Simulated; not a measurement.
# CH3 on Ag(100), bridge start, 2x2 cell: photoemission fingerprints, part 3 of 3

Wanted: core-level shifts and unfolded surface bands for CH3 on Ag(100), bridge start, 2x2 cell. Spin–orbit coupling is left out of the bands throughout.

DFT, PBE, plane-wave PAW, scalar-relativistic; PAW set soft_1 (the session's first sound run).

So far, work function, upper face (eV): step 2 (the clean face) 4.20; step 3 (relaxing the atoms) 4.40.

### 4. Layer-resolved bands, DOS and potential (continued)

Regions along c: top from 14.7 to 22.4 Å, middle from 10.4 to 14.7 Å, bottom from 3.5 to 10.4 Å.

The largest force component on a free atom is 0.012 eV/Å, so the atoms are at rest for these settings too. At the Fermi level the DOS is 7.16 states/eV a cell.

### 5. Z+1 stand-in on atom 6

System of this step: CdAg19H3C. The cell holds 24 atoms: 3 H, 1 C, 19 Ag and 1 Cd. Its edges and angles: a = 5.869 Å, b = 5.869 Å, c = 25.210 Å, α = 90.0°, β = 90.0°, γ = 90.0°. It derives from Ag. Regions: ad, 4 atoms (3 H and 1 C); L1, 4 atoms (3 Ag and 1 Cd); L2, 4 atoms (4 Ag); L3, 4 atoms (4 Ag); rest, 8 atoms (8 Ag). Vacuum lies along c.

An atom with a screened core hole acts much like the next element, so total energies with that element on different sites give core-level shifts.

The input, input.yaml:

```yaml
crystal:
  lattice:
    - [5.8689862838, 0.0, 0.0]
    - [0.0, 5.8689862838, 0.0]
    - [0.0, 0.0, 25.21]
  atoms:
    - { symbol: H, position: [0.343940627, 9.2612e-05, 0.7158265305] }
    - { symbol: H, position: [0.0884209631, 0.1540240043, 0.7293072374] }
    - { symbol: H, position: [0.0885258206, 0.8459751339, 0.7293073455] }
    - { symbol: C, position: [0.1576934949, 2.09619e-05, 0.710761258] }
    - { symbol: Ag, position: [-0.0005457358, 2.6334e-06, 0.6313648678] }
    - { symbol: Cd, position: [0.4923682178, 2.5219e-06, 0.6253576105] }
    - { symbol: Ag, position: [0.0029137959, 0.5000012159, 0.6234680689] }
    - { symbol: Ag, position: [0.5047662315, 0.5000028593, 0.6228058034] }
    - { symbol: Ag, position: [0.2488625897, 0.2495364519, 0.5436604982] }
    - { symbol: Ag, position: [0.7519795936, 0.2443486048, 0.5454184199] }
    - { symbol: Ag, position: [0.2488619139, 0.7504658394, 0.5436607746] }
    - { symbol: Ag, position: [0.7519810506, 0.7556550702, 0.5454192219] }
    - { symbol: Ag, position: [0.0, 0.0, 0.462118207] }
    - { symbol: Ag, position: [0.5, 0.0, 0.462118207] }
    - { symbol: Ag, position: [0.0, 0.5, 0.462118207] }
    - { symbol: Ag, position: [0.5, 0.5, 0.462118207] }
    - { symbol: Ag, position: [0.25, 0.25, 0.379809599] }
    - { symbol: Ag, position: [0.75, 0.25, 0.379809599] }
    - { symbol: Ag, position: [0.25, 0.75, 0.379809599] }
    - { symbol: Ag, position: [0.75, 0.75, 0.379809599] }
    - { symbol: Ag, position: [0.0, 0.0, 0.297500992] }
    - { symbol: Ag, position: [0.5, 0.0, 0.297500992] }
    - { symbol: Ag, position: [0.0, 0.5, 0.297500992] }
    - { symbol: Ag, position: [0.5, 0.5, 0.297500992] }
kpoints:
  mp_grid: { grid: [6, 6, 1] }
scf:
  occupations: { method: fermi_dirac, width: 0.05 }
  n_extra_bands: 20
hamiltonian:
  xc: pbe
  pseudopotentials: { kind: paw, paw: { folder: soft_1 } }
output:
  forces: true
  write_potential: true
  volumetric_format: []
efield:
  axis: 3
  dipole_correction: true
```

On the command line:

```console
$ dft run input.yaml --threads 8 --pin off --max-ram 40960MiB --backend cuda --events-out ev --progress --plain --runs-dir out
```

Elapsed: 4.5 s, on 1 × NVIDIA GB200 with 8 threads of Arm Neoverse V2, shared host; peak memory 1.7 GiB.

This step gave:

```
free energy             : -152771.3329 eV
energy at zero smearing : -152771.3087 eV
smearing term TS        : 0.04833 eV
Fermi energy            : 4.377 eV
```

### 6. Z+1 stand-in on atom 7

System of this step: CdAg19H3C. The cell holds 24 atoms: 3 H, 1 C, 19 Ag and 1 Cd. Its edges and angles: a = 5.869 Å, b = 5.869 Å, c = 25.210 Å, α = 90.0°, β = 90.0°, γ = 90.0°. It derives from Ag. Regions: ad, 4 atoms (3 H and 1 C); L1, 4 atoms (3 Ag and 1 Cd); L2, 4 atoms (4 Ag); L3, 4 atoms (4 Ag); rest, 8 atoms (8 Ag). Vacuum lies along c.

The same swap on atom 7.

input.yaml: that of step 5 with these lines changed.

```diff
@@ -11,4 +11,4 @@
     - { symbol: Ag, position: [-0.0005457358, 2.6334e-06, 0.6313648678] }
-    - { symbol: Cd, position: [0.4923682178, 2.5219e-06, 0.6253576105] }
-    - { symbol: Ag, position: [0.0029137959, 0.5000012159, 0.6234680689] }
+    - { symbol: Ag, position: [0.4923682178, 2.5219e-06, 0.6253576105] }
+    - { symbol: Cd, position: [0.0029137959, 0.5000012159, 0.6234680689] }
     - { symbol: Ag, position: [0.5047662315, 0.5000028593, 0.6228058034] }
```

Run time: 3.9 s. Hardware: 1 × NVIDIA GB200 with 8 threads; peak memory 1.7 GiB; 14 s of CPU time.

This step gave:

```yaml
free_energy: -152771.3403 eV
energy_at_zero_smearing: -152771.3155 eV
smearing_term_ts: 0.04963 eV
fermi_energy: 4.370 eV
```

### 7. Z+1 stand-in on atom 13

System of this step: CdAg19H3C. The cell holds 24 atoms: 3 H, 1 C, 19 Ag and 1 Cd. Its edges and angles: a = 5.869 Å, b = 5.869 Å, c = 25.210 Å, α = 90.0°, β = 90.0°, γ = 90.0°. It derives from Ag. Regions: ad, 4 atoms (3 H and 1 C); L1, 4 atoms (4 Ag); L2, 4 atoms (4 Ag); L3, 4 atoms (1 Cd and 3 Ag); rest, 8 atoms (8 Ag). Vacuum lies along c.

The same swap on atom 13.

input.yaml: that of step 6 with these lines changed.

```diff
@@ -12,3 +12,3 @@
     - { symbol: Ag, position: [0.4923682178, 2.5219e-06, 0.6253576105] }
-    - { symbol: Cd, position: [0.0029137959, 0.5000012159, 0.6234680689] }
+    - { symbol: Ag, position: [0.0029137959, 0.5000012159, 0.6234680689] }
     - { symbol: Ag, position: [0.5047662315, 0.5000028593, 0.6228058034] }
@@ -18,3 +18,3 @@
     - { symbol: Ag, position: [0.7519810506, 0.7556550702, 0.5454192219] }
-    - { symbol: Ag, position: [0.0, 0.0, 0.462118207] }
+    - { symbol: Cd, position: [0.0, 0.0, 0.462118207] }
     - { symbol: Ag, position: [0.5, 0.0, 0.462118207] }
```

Elapsed: 6.3 s, on 1 × NVIDIA GB200 with 8 threads; peak memory 1.7 GiB.

Numbers from this step:

| Quantity | Value |
| --- | --- |
| free energy | -152771.2562 eV |
| energy at zero smearing | -152771.2357 eV |
| smearing term TS | 0.04093 eV |
| Fermi energy | 4.348 eV |

### 8. Shifts from the Z+1 runs

An atom with a screened core hole acts like the next element, so the difference of two such total energies is the shift between the two sites; positive is more bound. Shifts count from the last listed atom of each element.

```
atom   region  replaced by  shell meant  free energy (eV)  shift (eV)
 Ag6  layer 1           Cd           3d       -152771.333       -0.08
 Ag7  layer 1           Cd           3d       -152771.340       -0.08
Ag13  layer 3           Cd           3d       -152771.256       +0.00
```

The stand-in's nearest image is 5.9 Å away. The method gives no absolute levels and the same shift for every shell of an atom.

### 9. Other settings: kpoints.mp_grid.shift = [0.5, 0.5, 0.0]

This step: DFT, PBE, plane-wave PAW, scalar-relativistic; changed: kpoints.mp_grid.shift = [0.5, 0.5, 0.0].

System of this step: Ag20H3C. The cell holds 24 atoms: 3 H, 1 C and 20 Ag. Cell: a = 5.869 Å, b = 5.869 Å, c = 25.210 Å, α = 90.0°, β = 90.0°, γ = 90.0°. It derives from Ag. How the cell was made: adsorbate; added: CH3; site: bridge; coverage 0.25 monolayer; cell: 2x2; on one face. Regions: ad, 4 atoms (3 H and 1 C); L1, 4 atoms (4 Ag); L2, 4 atoms (4 Ag); L3, 4 atoms (4 Ag); rest, 8 atoms (8 Ag). Vacuum lies along c.

Some settings are changed to see whether the read-outs move.

input.yaml: that of step 7 with these lines changed.

```diff
@@ -18,3 +18,3 @@
     - { symbol: Ag, position: [0.7519810506, 0.7556550702, 0.5454192219] }
-    - { symbol: Cd, position: [0.0, 0.0, 0.462118207] }
+    - { symbol: Ag, position: [0.0, 0.0, 0.462118207] }
     - { symbol: Ag, position: [0.5, 0.0, 0.462118207] }
@@ -31,6 +31,6 @@
 kpoints:
-  mp_grid: { grid: [6, 6, 1] }
+  mp_grid: { grid: [6, 6, 1], shift: [0.5, 0.5, 0.0] }
 scf:
   occupations: { method: fermi_dirac, width: 0.05 }
-  n_extra_bands: 20
+  n_extra_bands: 26
 hamiltonian:
@@ -42,2 +42,13 @@
   volumetric_format: []
+  dos:
+    projected:
+      site_lists:
+        adsorbate: [0, 1, 2, 3]
+        layer_1: [4, 5, 6, 7]
+        layer_2: [8, 9, 10, 11]
+        layer_3: [12, 13, 14, 15]
+        other_layers: [16, 17, 18, 19, 20, 21, 22, 23]
+    de: 0.05
+    e_range: [-30, 12]
+    method: { smearing: { sigma: 0.15, scheme: gaussian } }
 efield:
```

Run time: 4.5 s. Hardware: 1 × NVIDIA GB200 with 8 threads; peak memory 1.7 GiB.

This step gave:

```yaml
free_energy: -152107.1374 eV
energy_at_zero_smearing: -152107.1105 eV
smearing_term_ts: 0.05383 eV
fermi_energy: 4.331 eV
share_of_occupied_states_in_no_projected_shell: 0.0097 of the occupied states in the window
dos_at_the_fermi_level: 6.059 states/eV/cell
work_function_upper_face: 4.391 eV
work_function_lower_face: 4.279 eV
```

This run's widths, added to any smearing of the DOS itself: Gaussian 0.45 eV, Lorentzian 0.2 eV plus 0.08 an eV of depth. The intensity by binding energy, zero at the Fermi level; values in % of the maximum within 13 eV:

```
binding energy (eV)  21.2 eV  60 eV  100 eV  1486.7 eV  5950 eV
                 -1     1.49   1.27    1.85       1.14     1.32
                  0     8.67   5.53    12.9       2.99     5.61
                  1     15.7   10.2    21.6       6.24     11.1
                  2     16.7   14.0    20.0       12.6     16.2
                  3     70.7   75.3    75.5       79.5     80.4
                  4     90.9   96.0    98.2       96.8     97.3
                  5     89.4   72.8    90.7       75.0     78.8
                  6     61.8   35.7    60.6       32.5     37.8
                  7     9.52   6.44    10.3       6.18     7.86
                  8     3.58   2.79    4.76       2.53     2.91
                  9     1.93   1.82    3.93       1.44     1.59
                 10     1.22   1.71    5.30      0.963     1.05
                 11    0.847   2.98    13.0      0.768    0.826
                 12        -   9.95    50.1      0.960     1.00
                 13        -   4.92    24.2      0.604    0.636
                 14        -   1.49    6.61      0.361    0.385
```

Spectra as before, but with a recipe of its own (widths, and in some runs the light), which changes peak heights and what is resolved: Gaussian 0.45 eV, Lorentzian 0.2 eV plus 0.08 times the binding energy, linear light, analyser at 30°, emission 75° from the normal, Fermi edge at 300 K; some photon energies differ too.

Side by side:

```
                               quantity  this run  base run  difference
         work function, upper face (eV)    4.3909    4.3989    -0.00800
         work function, lower face (eV)     4.279    4.3026     -0.0236
DOS at the Fermi level (states/eV/cell)    6.0592    7.1621       -1.10
```

The work function move by 0.02 eV at most against the base run, so this change doesn't matter for them.

### 10. Results

```yaml
work_function: 4.40 eV (other face 4.30 eV)
change_from_the_clean_face: +0.20 eV
ag_4d_centre_of_the_filled_part_above_minus_10_ev_from_the_plotted_curve_layer_1: -3.98 eV
ag_4d_centre_of_the_filled_part_above_minus_10_ev_from_the_plotted_curve_layer_3: -4.20 eV
ag_core_shifts_among_the_listed_atoms_from_the_last_listed_one: -0.08 to +0.00 eV
```

In words: The Fermi level of CH3 on Ag(100), bridge start, 2x2 cell lies 4.40 eV (other face 4.30 eV) below the vacuum, a change of +0.20 eV from the clean face. Only the strongest levels a point were stored, too few to count surface states. After relaxation C4 stands 2.14 Å above the top layer, bonded to 1 Ag atom at 2.21 Å. The bare lower face differs from the lower face of the clean 1×1 slab by 0.09 eV, a measure of the error from mesh and slab. Core shifts by the Z+1 route: Ag -0.08 to +0.00 eV. At 21.2 eV the valence spectrum has its highest listed peak within 10.8 eV at 3.5 eV (Ag 4d). At 1486.7 eV the valence spectrum has its highest listed peak within 13 eV at 3.5 eV (Ag 4d). The shell named is the one with most of the intensity, cross sections included, not always the one with most states there. Spin–orbit coupling is left out, which matters for the heavy atoms here. The slab's own atoms span 8.4 Å, so bulk bands appear as a few quantum-well levels, and states of the two faces can mix.

[Logs are printed without paths, hosts, clocks, repeated set-up lines and the standing remarks that a program may print on its own settings, such as how far it seeks lower states.]

[Hosts, paths, dates, database ids (printed as entryN), source tags and the programs' standing remarks are cut or masked in the printed files.]

[Maps of the electrostatic potential energy from the program leave out the sawtooth potential of an applied field or a dipole correction, so their vacuum need not be flat; work functions include it.]
